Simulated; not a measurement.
# One crystal, many levels of theory: H5PbCBr3N2 (CH(NH2)2PbBr3)

Aim: the gap of H5PbCBr3N2 (CH(NH2)2PbBr3) at several levels of theory on one structure, with the time that each takes.

Main program and level: unnamed code; density functionals, hybrids and G0W0, plane waves, PAW.

Most raw output is cut from this account.

The structure was built from a prototype and need not be the compound's stable phase.

## (1) The structure

The cell holds 12 atoms: 1 C, 5 H, 2 N, 1 Pb and 3 Br. Cell: a = 5.984 Å, b = 6.014 Å, c = 6.026 Å, α = 87.3°, β = 82.9°, γ = 88.3°.

The structure was relaxed with PBE-D3(BJ). The runs that relaxed it are not among those shown. Spin-orbit coupling is left out unless a step names it. The default PAW set here is soft_2. Its files were made with PBE.

## (2) PBE on the 4×4×4 mesh

Levels along a band path and on the mesh show where this functional puts the band edges.

This step: DFT, PBE, plane waves, PAW.

File input.yaml:

```yaml
crystal:
  lattice:
    - [5.9716225396, 0.0836555227, 0.3733151612]
    - [0.0836555227, 6.0123313279, 0.1376531491]
    - [0.3733151612, 0.1376531491, 6.0126109081]
  atoms:
    - { symbol: C, position: [-0.0080806739, 0.9423259139, 0.0406767568] }
    - { symbol: H, position: [-0.0330365294, 0.7899831418, 0.1456491011] }
    - { symbol: "N", position: [0.8657410741, -0.0230587648, 0.8788331602] }
    - { symbol: "N", position: [0.1468596433, 0.076970157, 0.0860630708] }
    - { symbol: H, position: [0.7463904722, 0.8643208011, -0.1414795512] }
    - { symbol: H, position: [0.2420885112, 1.0363619344, 0.2130331227] }
    - { symbol: H, position: [0.8835436284, 0.1139345576, 0.7710105506] }
    - { symbol: H, position: [0.1827247497, 0.2235839324, 0.9983392683] }
    - { symbol: Pb, position: [0.4941329445, 0.4950148107, 0.489117386] }
    - { symbol: Br, position: [0.4824824892, 0.5355243579, -0.0080270524] }
    - { symbol: Br, position: [0.4977697506, -0.0062090058, 0.4835194981] }
    - { symbol: Br, position: [-0.001708368, 0.465964801, 0.5404305924] }
kpoints:
  mp_grid: { grid: [4, 4, 4] }
  band_path:
    path:
      - [[0.0, 0.0, 0.0], [0.5, 0.0, 0.0], [0.5, 0.5, 0.0], [0.0, 0.0, 0.0], [0.5, 0.5, 0.5], [0.5, 0.0, 0.0]]
      - [[0.5, 0.5, 0.0], [0.5, 0.5, 0.5]]
    npoints: 10
hamiltonian:
  xc: pbe
scf:
  occupations: { method: fermi_dirac, width: 0.02 }
  n_extra_bands: 8
output:
  eigenvalues: true
  write_density: true
  write_potential: true
  elf: true
  volumetric_format: npy
```

Launch:

```
> dft run input.yaml --threads 3 --pin off --max-ram 92160MiB --backend cuda --events-out ev --progress --plain --runs-dir out --devices 1 --max-vram 13GiB  # rebuilt from the run's record
```

Wall time 9.6 s (1 × NVIDIA H100 80GB HBM3 (shared by 6 runs) with 3 threads of AMD EPYC 7R13 (Zen 3), shared host); peak memory 1.1 GiB.

This step gave:

| Property | Result |
| --- | --- |
| filled bands | 27 |
| gap | 1.955 eV |
| valence top at | R |
| conduction bottom at | k = (0.450, 0.450, 0.450) |
| least direct gap | 1.957 eV |

Over mesh and path the gap is 1.955 eV, from k = (0.500, 0.500, 0.500) to k = (0.450, 0.450, 0.450). The least direct gap found is 1.957 eV, at k = (0.500, 0.500, 0.500). On the 4×4×4 mesh alone the same run gives 1.957 eV, so that mesh misses an edge of PBE: 1.957 − 1.955 = +0.002 eV.

## (3) PBE+SOC on the 4×4×4 mesh

This run has two-component orbitals with spin-orbit coupling.

This step: DFT, PBE with spin-orbit coupling, plane waves, PAW.

input.yaml: that of step 2 with these lines changed.

```diff
@@ -22,5 +22,8 @@
     path:
-      - [[0.0, 0.0, 0.0], [0.5, 0.0, 0.0], [0.5, 0.5, 0.0], [0.0, 0.0, 0.0], [0.5, 0.5, 0.5], [0.5, 0.0, 0.0]]
-      - [[0.5, 0.5, 0.0], [0.5, 0.5, 0.5]]
-    npoints: 10
+      - [0.0, 0.0, 0.0]
+      - [0.5, 0.0, 0.0]
+      - [0.5, 0.5, 0.0]
+      - [0.5, 0.5, 0.5]
+      - [0.45, 0.45, 0.45]
+    npoints: 1
 hamiltonian:
@@ -28,9 +31,8 @@
 scf:
-  occupations: { method: fermi_dirac, width: 0.02 }
-  n_extra_bands: 8
+  occupations: { method: fixed }
+  n_extra_bands: 16
+magnetization:
+  noncollinear: true
+  spin_orbit: true
 output:
   eigenvalues: true
-  write_density: true
-  write_potential: true
-  elf: true
-  volumetric_format: npy
```

Wall time 14 s (1 × NVIDIA H100 80GB HBM3 (shared by 6 runs) with 3 threads); peak memory 1.1 GiB.

Numbers from this step:

| Item | Value |
| --- | --- |
| gap | 0.8506 eV |
| valence top at | R |
| conduction bottom at | R |
| least direct gap | 0.8506 eV |

Over mesh and listed points the gap is 0.851 eV, direct, at k = (0.500, 0.500, 0.500). PBE+SOC against PBE: 0.851 − 1.955 = −1.104 eV. Mesh, set of files and cutoff are the same, but the conduction bottom lies at another k point, so this need not be the shift of one pair of states. The spin-orbit run sees mesh and listed points alone, so its gap is an upper bound: the coupling can move an edge off these points, the more so as this crystal has no centre of inversion, and the change over the zone, its sign included where it is small, is not known.

## (4) HSE06 on the 4×4×4 mesh

HSE06 mixes in a quarter of exact exchange at short range.

This step: DFT, HSE06, plane waves, PAW.

input.yaml: that of step 3 with these lines changed.

```diff
@@ -29,9 +29,6 @@
 hamiltonian:
-  xc: pbe
+  xc: hse06
 scf:
   occupations: { method: fixed }
-  n_extra_bands: 16
-magnetization:
-  noncollinear: true
-  spin_orbit: true
+  n_extra_bands: 8
 output:
```

Wall time 57 s (1 × NVIDIA H100 80GB HBM3 (shared by 6 runs) with 3 threads); peak memory 1.9 GiB; 84 s of CPU time.

This step gave:

* gap: 2.588 eV
* valence top at: R
* conduction bottom at: k = (0.450, 0.450, 0.450)
* least direct gap: 2.588 eV
* exact-exchange fraction: 0.25

Over mesh and listed points the gap is 2.588 eV, from k = (0.500, 0.500, 0.500) to k = (0.450, 0.450, 0.450), and equal within 1 meV to the least direct gap at k = (0.500, 0.500, 0.500). HSE06 against PBE: 2.588 − 1.955 = +0.633 eV, with the same mesh, files and cutoff, and both edges at the same k points.

## (5) G0W0@PBE, 4×4×4 mesh, 896 empty bands, screening to 150 eV

G0W0 replaces the xc potential by a self-energy built once from the orbitals of the start. Levels are corrected in the window of bands that the input names, at points of the mesh.

This step: G0W0 on PBE, plane waves, PAW.

input.yaml: that of step 4 with these lines changed.

```diff
@@ -20,16 +20,11 @@
   mp_grid: { grid: [4, 4, 4] }
-  band_path:
-    path:
-      - [0.0, 0.0, 0.0]
-      - [0.5, 0.0, 0.0]
-      - [0.5, 0.5, 0.0]
-      - [0.5, 0.5, 0.5]
-      - [0.45, 0.45, 0.45]
-    npoints: 1
 hamiltonian:
-  xc: hse06
+  xc: pbe
 scf:
   occupations: { method: fixed }
-  n_extra_bands: 8
-output:
-  eigenvalues: true
+gw:
+  n_empty_bands: 896
+  ecut_chi: 150.0
+  qp_bands: [v4, c4]
+  qp_kpoints: band_edges
+  screening: { model: contour_deformation }
```

The job ended after 8.7 min (1 × NVIDIA H100 80GB HBM3 (shared by 6 runs) with 3 threads; peak memory 9.3 GiB; 16 min of CPU time).

Numbers from this step:

- bands summed: 923
- RPA ε∞ on this mesh (eigenvalues): 4.343, 4.893, 5.218
- plane waves in the screening matrix: 879
- G0W0 gap over the corrected points: 3.103 eV
- k of the valence top: -0.5, -0.5, -0.5
- k of the conduction bottom: -0.5, -0.5, -0.5
- starting gap on the mesh: 1.957 eV
- Z at the valence top: 0.7724
- Z at the conduction bottom: 0.7926
- least direct G0W0 gap over the corrected points: 3.103 eV

Over 23 of 36 irreducible mesh points the G0W0 gap is 3.103 eV, direct, at k = (-0.500, -0.500, -0.500). The PBE gap of this run on the mesh is 1.957 eV. The two states that bound the G0W0 gap lie that far apart at the start, so the correction of the gap is 3.103 − 1.957 = +1.146 eV.

## (6) All levels together

Each gap is the least one over the points named; times are wall times on shared hosts, not benchmarks. A G0W0 time includes the run's own self-consistent start. Runs with listed points see these and the mesh alone, so an edge that moves elsewhere is missed. Symmetry makes (0.500, 0.500, 0.500) and (-0.500, -0.500, -0.500) one point.

| level | mesh | files, cutoff | bands summed, screening | points | gap (eV) | valence top | conduction bottom | least direct gap (eV) | time |
| --- | --- | --- | --- | --- | --- | --- | --- | --- | --- |
| PBE | 4×4×4 | soft_2 PAW, 420 eV | - | mesh and path | 1.955 | (0.500, 0.500, 0.500) | (0.450, 0.450, 0.450) | 1.957 | 9.6 s |
| PBE+SOC | 4×4×4 | soft_2 PAW, 420 eV | - | mesh and listed points | 0.851 | (0.500, 0.500, 0.500) | (0.500, 0.500, 0.500) | 0.851 | 14 s |
| HSE06 | 4×4×4 | soft_2 PAW, 420 eV | - | mesh and listed points | 2.588 | (0.500, 0.500, 0.500) | (0.450, 0.450, 0.450) | 2.588 | 57 s |
| G0W0@PBE | 4×4×4 | soft_2 PAW, 420 eV | 923, 150 eV | 23 of 36 irreducible mesh points | 3.103 | (-0.500, -0.500, -0.500) | (-0.500, -0.500, -0.500) | 3.103 | 8.7 min |

## (7) Summary of results

* PBE, over mesh and path: 1.955 eV
* PBE+SOC, over mesh and listed points: 0.851 eV
* HSE06, over mesh and listed points: 2.588 eV
* G0W0@PBE, over 23 of 36 irreducible mesh points: 3.103 eV
* known limits: finite bands, screening cutoff and k mesh; no spin-orbit coupling in G0W0

The rows run from 0.851 eV (PBE+SOC) to 3.103 eV (G0W0@PBE). They differ in the points over which the gap was sought as well as in level, so only pairs that share these are like for like. HSE06 against PBE: 2.588 − 1.955 = +0.633 eV, with the same mesh, files and cutoff, and both edges at the same k points. G0W0@PBE moves the gap of its own start on the mesh by 3.103 − 1.957 = +1.146 eV, between the same two levels. Over mesh and path, PBE puts the conduction bottom at k = (0.450, 0.450, 0.450), where no G0W0 correction was computed. The G0W0 gap over the whole zone is therefore not known from this run; at its settings it can only be equal to or under the 3.103 eV found, and no correction is carried over from another point. For the start itself the gap is 1.955 eV over mesh and path and 1.957 eV on the mesh of the G0W0 run. What spin-orbit coupling does to the G0W0 levels was not computed, so no sum with the G0W0 gap is formed. For G0W0@PBE: no second run with other bands and screening cutoff is shown, so the distance to the basis limit is not known. The G0W0 runs are scalar-relativistic. No pair of G0W0 runs that differ in the mesh alone is shown (4×4×4 is a supercell whose nearest images lie 24 Å apart), so the error from the mesh is not known here. G0W0 is shown with one set of atomic data (soft_2 PAW), so the error from the files is not known here.

[Paths, hosts, dates, memory and timing lines, banners, echoed tables and standing remarks are left out of the program output.]

[Logs are printed without paths, hosts, clocks, repeated set-up lines and the standing remarks that a program may print on its own settings, such as how far it seeks lower states.]

[Runs of the session that timed out or met a known fault of the program may be left out.]

[Cells called generated may have been cut or substituted from an entry of the Crystallography Open Database or the Materials Project.]

[Hosts, paths, dates, database ids (printed as entryN), source tags and the programs' standing remarks are cut or masked in the printed files.]

[Where an RPA ε∞ is given, it is that of the G0W0 mesh and is not shown converged in it. Names of k-points follow the symmetry that the program found, which can be lower than the space group named. Band edges on a path are those of the sampled points; other points can move an edge, and change direct to indirect where valleys lie close.]

[Hybrid gaps are those of their k-mesh and are not shown converged in it.]
